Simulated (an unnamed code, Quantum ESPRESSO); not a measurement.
## AgCl (Chlorargyrite): modes at Γ and the response to a field

Aim: the zone-centre modes of AgCl (Chlorargyrite).

Main program and level: Quantum ESPRESSO 7.5; DFT PBE, scalar-relativistic, plane waves, PseudoDojo norm-conserving pseudopotentials.

The database entry behind the starting cell differs from later determinations by our own check (an axis about 1.4 % short against later determinations), so it need not match the best structure at ambient conditions.

**1. The starting structure**

The structure is cubic, space group Fm-3m (No. 225). The conventional cell has a = 5.470 Å, b = 5.470 Å, c = 5.470 Å, α = 90.00°, β = 90.00°, γ = 90.00°. Ag has 6 Cl at 2.73 Å nearest. Cl has 6 Ag at 2.73 Å nearest. Farther neighbours and most contacts between anions are not listed.

As a file:

```cif
data_structure
_symmetry_space_group_name_H-M 'P 1'
_symmetry_Int_Tables_number 1
_cell_length_a 3.8679
_cell_length_b 3.8679
_cell_length_c 3.8679
_cell_angle_alpha 60.000
_cell_angle_beta 60.000
_cell_angle_gamma 60.000
_cell_volume 40.92
loop_
_atom_site_label
_atom_site_type_symbol
_atom_site_fract_x
_atom_site_fract_y
_atom_site_fract_z
_atom_site_occupancy
Ag1 Ag 0.00000 0.00000 0.00000 1
Cl2 Cl 0.50000 0.50000 0.50000 1
```

**2. A first look**

Before anything dear is run, a loose run with smearing shows whether this is a metal and how far the cell is from rest.

Contents of probe.in:

```
&control
   calculation = 'scf'
   prefix = 'x'
   outdir = './tmp'
   pseudo_dir = './pseudo'
   tprnfor = .true.
   tstress = .true.
   verbosity = 'high'
/
&system
   ibrav = 0
   nat = 2
   ntyp = 2
   ecutwfc = 82.0
   occupations = 'smearing'
   smearing = 'gaussian'
   degauss = 0.01
/
&electrons
   conv_thr = 1.0d-07
   mixing_beta = 0.7
   electron_maxstep = 100
/
ATOMIC_SPECIES
 Ag    107.8682  Ag.upf
 Cl     35.4500  Cl.upf
CELL_PARAMETERS angstrom
    -2.735000000    0.000000000    2.735000000
     0.000000000    2.735000000    2.735000000
    -2.735000000    2.735000000    0.000000000
ATOMIC_POSITIONS crystal
 Ag     0.000000000   0.000000000   0.000000000
 Cl     0.500000000   0.500000000   0.500000000
K_POINTS automatic
 6 6 6 0 0 0
```

Command:

```sh
$ OMP_NUM_THREADS=1 mpirun -n 4 pw.x -nk 4 -in probe.in > probe.out
```

Log:

```text
[banners, grids, parts of the stress and lines that vanish by symmetry left out]
Program PWSCF v.7.5
     Message from routine setup:
     using ibrav=0 with symmetry is DISCOURAGED, use correct ibrav instead
[...]
kinetic-energy cutoff     =      82.0000  Ry
     charge density cutoff     =     328.0000  Ry
     scf convergence threshold =      1.0E-07
[...]
Exchange-correlation= PBE
                           (   1   4   3   4   0   0   0)
[...]
48 Sym. Ops., with inversion, found
[...]
(     0          1          0      )
                  (     0          0          1      )
[...]
(  0.0000000  1.0000000  0.0000000 )
                  ( -0.0000000 -0.0000000  1.0000000 )
[...]
(     1          0         -1      )
                  (     0          0         -1      )
[...]
( -0.0000000 -1.0000000 -0.0000000 )
[...]
(     0          1         -1      )
                  (     0          1          0      )
[...]
( -1.0000000  0.0000000  0.0000000 )
                  (  0.0000000  1.0000000 -0.0000000 )
[...]
number of k points=    16  Gaussian smearing, width (Ry)=  0.0100
[...]
End of self-consistent calculation
[...]
the Fermi energy is     9.3356 ev
!    total energy              =    -342.89502829 Ry
[...]
convergence has been achieved in   6 iterations
[...]
atom    1 type  1   force =     0.00000000   -0.00000000    0.00000000
     atom    2 type  2   force =    -0.00000000    0.00000000   -0.00000000
[...]
Total force =     0.000000     Total SCF correction =     0.000000
[...]
total   stress  (Ry/bohr**3)                   (kbar)     P=       38.28
[...]
XML data file, charge density, pseudopotentials, collected wavefunctions

   JOB DONE.
```

The job ended after 4.8 s (4 MPI ranks of Arm Neoverse V1, shared host).

This step gave:

```
volume per atom   : 20.46 Å³
pressure          : 3.828 GPa
gap on the k-mesh : 0.9059 eV
```

A gap of 0.91 eV opens on this mesh, so the crystal is taken as an insulator; the start stands at 3.8 GPa.

**3. Relaxing the cell and atoms**

The harmonic expansion starts where the forces on the atoms vanish, and stress shifts the frequencies, so cell and atoms are relaxed with tight thresholds.

Contents of relax.in:

```
&control
   calculation = 'vc-relax'
   prefix = 'x'
   outdir = './tmp'
   pseudo_dir = './pseudo'
   tprnfor = .true.
   tstress = .true.
   forc_conv_thr = 2.0d-05
   etot_conv_thr = 1.0d-07
   nstep = 40
/
&system
   ibrav = 0
   nat = 2
   ntyp = 2
   ecutwfc = 82.0
   occupations = 'fixed'
   nbnd = 15
/
&electrons
   conv_thr = 1.0d-11
   mixing_beta = 0.7
   electron_maxstep = 100
/
&ions
/
&cell
   press_conv_thr = 0.1
/
ATOMIC_SPECIES
 Ag    107.8682  Ag.upf
 Cl     35.4500  Cl.upf
CELL_PARAMETERS angstrom
    -2.735000000    0.000000000    2.735000000
     0.000000000    2.735000000    2.735000000
    -2.735000000    2.735000000    0.000000000
ATOMIC_POSITIONS crystal
 Ag     0.000000000   0.000000000   0.000000000
 Cl     0.500000000   0.500000000   0.500000000
K_POINTS automatic
 8 8 8 0 0 0
```

Command:

```sh
$ OMP_NUM_THREADS=1 mpirun -n 4 pw.x -nk 4 -in relax.in > relax.out
```

Log:

```text
[banners, grids, parts of the stress and lines that vanish by symmetry left out]
[banner, memory and clock lines left out]
Program PWSCF v.7.5

[...]
kinetic-energy cutoff     =      82.0000  Ry
     charge density cutoff     =     328.0000  Ry
     scf convergence threshold =      1.0E-11
[...]
energy convergence thresh.=      1.0E-07
     force convergence thresh. =      2.0E-05
     press convergence thresh. =      1.0E-01
     Exchange-correlation= PBE
                           (   1   4   3   4   0   0   0)
[...]
48 Sym. Ops., with inversion, found
[...]
number of k points=    29
[...]
End of self-consistent calculation
[...]
highest occupied, lowest unoccupied level (ev):     8.8607    9.7672
!    total energy              =    -342.89507048 Ry
[...]
convergence has been achieved in   9 iterations
[...]
atom    1 type  1   force =     0.00000000    0.00000000   -0.00000000
     atom    2 type  2   force =     0.00000000   -0.00000000    0.00000000
     Total force =     0.000000     Total SCF correction =     0.000000
[...]
total   stress  (Ry/bohr**3)                   (kbar)     P=       38.36
[...]
number of bfgs steps    =   0
[...]
CELL_PARAMETERS (angstrom)
[...]
ATOMIC_POSITIONS (crystal)
Ag              -0.0000000000       -0.0000000000        0.0000000000
Cl               0.5000000000        0.5000000000        0.5000000000
[...]
New effective cutoffs (rho, wfc):  322.40   80.94
[...]
End of self-consistent calculation
[...]
highest occupied, lowest unoccupied level (ev):     8.5181    9.4267
!    total energy              =    -342.89626563 Ry
[...]
convergence has been achieved in   7 iterations
[...]
atom    1 type  1   force =     0.00000000   -0.00000000    0.00000000
     atom    2 type  2   force =    -0.00000000    0.00000000   -0.00000000
     Total force =     0.000000     Total SCF correction =     0.000000
[...]
total   stress  (Ry/bohr**3)                   (kbar)     P=       26.55
[...]
number of bfgs steps    =   1
[...]
CELL_PARAMETERS (angstrom)
[...]
ATOMIC_POSITIONS (crystal)
Ag               0.0000000000        0.0000000000       -0.0000000000
Cl               0.5000000000        0.5000000000        0.5000000000
[...]
New effective cutoffs (rho, wfc):  317.86   79.80
[...]
End of self-consistent calculation
[...]
highest occupied, lowest unoccupied level (ev):     8.1519    9.0647
!    total energy              =    -342.89711154 Ry
[...]
convergence has been achieved in   8 iterations
[...]
atom    1 type  1   force =     0.00000000    0.00000000   -0.00000000
     atom    2 type  2   force =    -0.00000000   -0.00000000    0.00000000
     Total force =     0.000000     Total SCF correction =     0.000000
[...]
total   stress  (Ry/bohr**3)                   (kbar)     P=       14.74
[...]
number of bfgs steps    =   2
[...]
CELL_PARAMETERS (angstrom)
[...]
ATOMIC_POSITIONS (crystal)
[...]
New effective cutoffs (rho, wfc):  312.14   78.36
[...]
End of self-consistent calculation
[...]
highest occupied, lowest unoccupied level (ev):     7.6957    8.6167
!    total energy              =    -342.89753108 Ry
[...]
convergence has been achieved in   9 iterations
[...]
atom    1 type  1   force =    -0.00000000   -0.00000000   -0.00000000
     atom    2 type  2   force =    -0.00000000   -0.00000000    0.00000000
     Total force =     0.000000     Total SCF correction =     0.000000
[...]
total   stress  (Ry/bohr**3)                   (kbar)     P=        1.13
[...]
number of bfgs steps    =   3
[...]
CELL_PARAMETERS (angstrom)
[...]
ATOMIC_POSITIONS (crystal)
[...]
New effective cutoffs (rho, wfc):  311.66   78.24
[...]
End of self-consistent calculation
[...]
highest occupied, lowest unoccupied level (ev):     7.6579    8.5797
!    total energy              =    -342.89753380 Ry
[...]
convergence has been achieved in   7 iterations
[...]
atom    1 type  1   force =    -0.00000000   -0.00000000    0.00000000
     atom    2 type  2   force =     0.00000000    0.00000000   -0.00000000
     Total force =     0.000000     Total SCF correction =     0.000000
[...]
total   stress  (Ry/bohr**3)                   (kbar)     P=        0.05
[...]
number of bfgs steps    =   4
[...]
CELL_PARAMETERS (angstrom)
[...]
ATOMIC_POSITIONS (crystal)
[...]
New effective cutoffs (rho, wfc):  311.64   78.23
[...]
End of self-consistent calculation
[...]
highest occupied, lowest unoccupied level (ev):     7.6561    8.5780
!    total energy              =    -342.89753380 Ry
[...]
convergence has been achieved in   5 iterations
[...]
atom    1 type  1   force =     0.00000000   -0.00000000    0.00000000
     atom    2 type  2   force =     0.00000000   -0.00000000    0.00000000
     Total force =     0.000000     Total SCF correction =     0.000000
[...]
total   stress  (Ry/bohr**3)                   (kbar)     P=        0.00
[...]
bfgs converged in   6 scf cycles and   5 bfgs steps
[...]
End of BFGS Geometry Optimization
     Final enthalpy           =    -342.8975338017 Ry
     File ./tmp/x.bfgs deleted, as requested
[...]
CELL_PARAMETERS (angstrom)
[...]
ATOMIC_POSITIONS (crystal)
Ag               0.0000000000       -0.0000000000       -0.0000000000
Cl               0.5000000000        0.5000000000        0.5000000000
[...]
Final scf calculation at the relaxed structure.
[...]
kinetic-energy cutoff     =      82.0000  Ry
     charge density cutoff     =     328.0000  Ry
     scf convergence threshold =      1.0E-13
[...]
press convergence thresh. =      1.0E-01
     Exchange-correlation= PBE
                           (   1   4   3   4   0   0   0)
[...]
48 Sym. Ops., with inversion, found
[...]
number of k points=    29
[...]
End of self-consistent calculation
[...]
highest occupied, lowest unoccupied level (ev):     7.6561    8.5779
!    total energy              =    -342.89774195 Ry
[...]
convergence has been achieved in  11 iterations
[...]
atom    1 type  1   force =     0.00000000   -0.00000000    0.00000000
     atom    2 type  2   force =    -0.00000000    0.00000000   -0.00000000
     Total force =     0.000000     Total SCF correction =     0.000000
[...]
total   stress  (Ry/bohr**3)                   (kbar)     P=        1.72
[...]
XML data file, charge density, pseudopotentials, collected wavefunctions
```

Wall time 57 s (4 MPI ranks).

Step by step:

```tsv
step	energy less that of the first step (eV)	largest force (eV/Å)	pressure (GPa)	volume (Å³)
1	0.0000	0.0000	3.84	40.92
2	-0.0163	0.0000	2.66	41.72
3	-0.0278	0.0000	1.47	42.62
4	-0.0335	0.0000	0.11	43.80
5	-0.0335	0.0000	0.01	43.90
6	-0.0335	0.0000	0.00	43.90
7	-0.0363	0.0000	0.17	43.90
```

```tsv
conventional cell, symmetrised	before	after	change
a (Å)	5.470	5.600	+2.4 %
b (Å)	5.470	5.600	+2.4 %
c (Å)	5.470	5.600	+2.4 %
volume (Å³/atom)	20.46	21.95	+7.3 %
```

The relaxed structure:

```cif
data_structure
_symmetry_space_group_name_H-M 'P 1'
_symmetry_Int_Tables_number 1
_cell_length_a 3.9597
_cell_length_b 3.9597
_cell_length_c 3.9597
_cell_angle_alpha 60.000
_cell_angle_beta 60.000
_cell_angle_gamma 60.000
_cell_volume 43.90
loop_
_atom_site_label
_atom_site_type_symbol
_atom_site_fract_x
_atom_site_fract_y
_atom_site_fract_z
_atom_site_occupancy
Ag1 Ag 0.00000 0.00000 0.00000 1
Cl2 Cl 0.50000 0.50000 0.50000 1
```

The last row of the table of steps is pw.x's closing run on a basis chosen anew for the final cell, so its energy can jump.

Numbers from this step:

```yaml
volume_per_atom: 21.95 Å³
pressure: 0.1720 GPa
gap_on_the_k_mesh: 0.9218 eV
```

The volume changes by +7.3 % from the cell with which this run began.

**4. Ground state**

The response is built on this ground state, so it is converged far tighter than an energy would need. With a gap, occupations are fixed, which also allows the response to an electric field.

Contents of scf.in:

```
&control
   calculation = 'scf'
   prefix = 'x'
   outdir = './tmp'
   pseudo_dir = './pseudo'
   tprnfor = .true.
   tstress = .true.
/
&system
   ibrav = 0
   nat = 2
   ntyp = 2
   ecutwfc = 82.0
   occupations = 'fixed'
   nbnd = 15
/
&electrons
   conv_thr = 1.0d-12
   mixing_beta = 0.7
   electron_maxstep = 100
/
ATOMIC_SPECIES
 Ag    107.8682  Ag.upf
 Cl     35.4500  Cl.upf
CELL_PARAMETERS angstrom
    -2.799953750    0.000000000    2.799953750
     0.000000000    2.799953750    2.799953750
    -2.799953750    2.799953750    0.000000000
ATOMIC_POSITIONS crystal
 Ag     0.000000000   0.000000000   0.000000000
 Cl     0.500000000   0.500000000   0.500000000
K_POINTS automatic
 8 8 8 0 0 0
```

Command:

```sh
$ OMP_NUM_THREADS=1 mpirun -n 4 pw.x -nk 4 -in scf.in > scf.out
```

Log:

```text
[banners, grids, parts of the stress and lines that vanish by symmetry left out]
[banner, memory and clock lines left out]
Program PWSCF v.7.5

[...]
kinetic-energy cutoff     =      82.0000  Ry
     charge density cutoff     =     328.0000  Ry
     scf convergence threshold =      1.0E-12
[...]
Exchange-correlation= PBE
                           (   1   4   3   4   0   0   0)
[...]
48 Sym. Ops., with inversion, found
[...]
number of k points=    29
[...]
End of self-consistent calculation
[...]
highest occupied, lowest unoccupied level (ev):     7.6561    8.5779
!    total energy              =    -342.89774195 Ry
[...]
convergence has been achieved in  10 iterations
[...]
atom    1 type  1   force =     0.00000000    0.00000000    0.00000000
     atom    2 type  2   force =    -0.00000000   -0.00000000   -0.00000000
     Total force =     0.000000     Total SCF correction =     0.000000
[...]
total   stress  (Ry/bohr**3)                   (kbar)     P=        1.72
[...]
XML data file, charge density, pseudopotentials, collected wavefunctions
```

It took 11 s on 4 MPI ranks; 43 s of CPU time.

The cell stands at 0.17 GPa, close enough for phonons.

[end of part 1 of 3]

[Host names and launcher messages were left out of these logs when they were recorded.]

[Logs are printed without paths, hosts, clocks, repeated set-up lines and the standing remarks that a program may print on its own settings, such as how far it seeks lower states.]

[Hosts, paths, dates, database ids (printed as entryN), source tags and the programs' standing remarks are cut or masked in the printed files.]
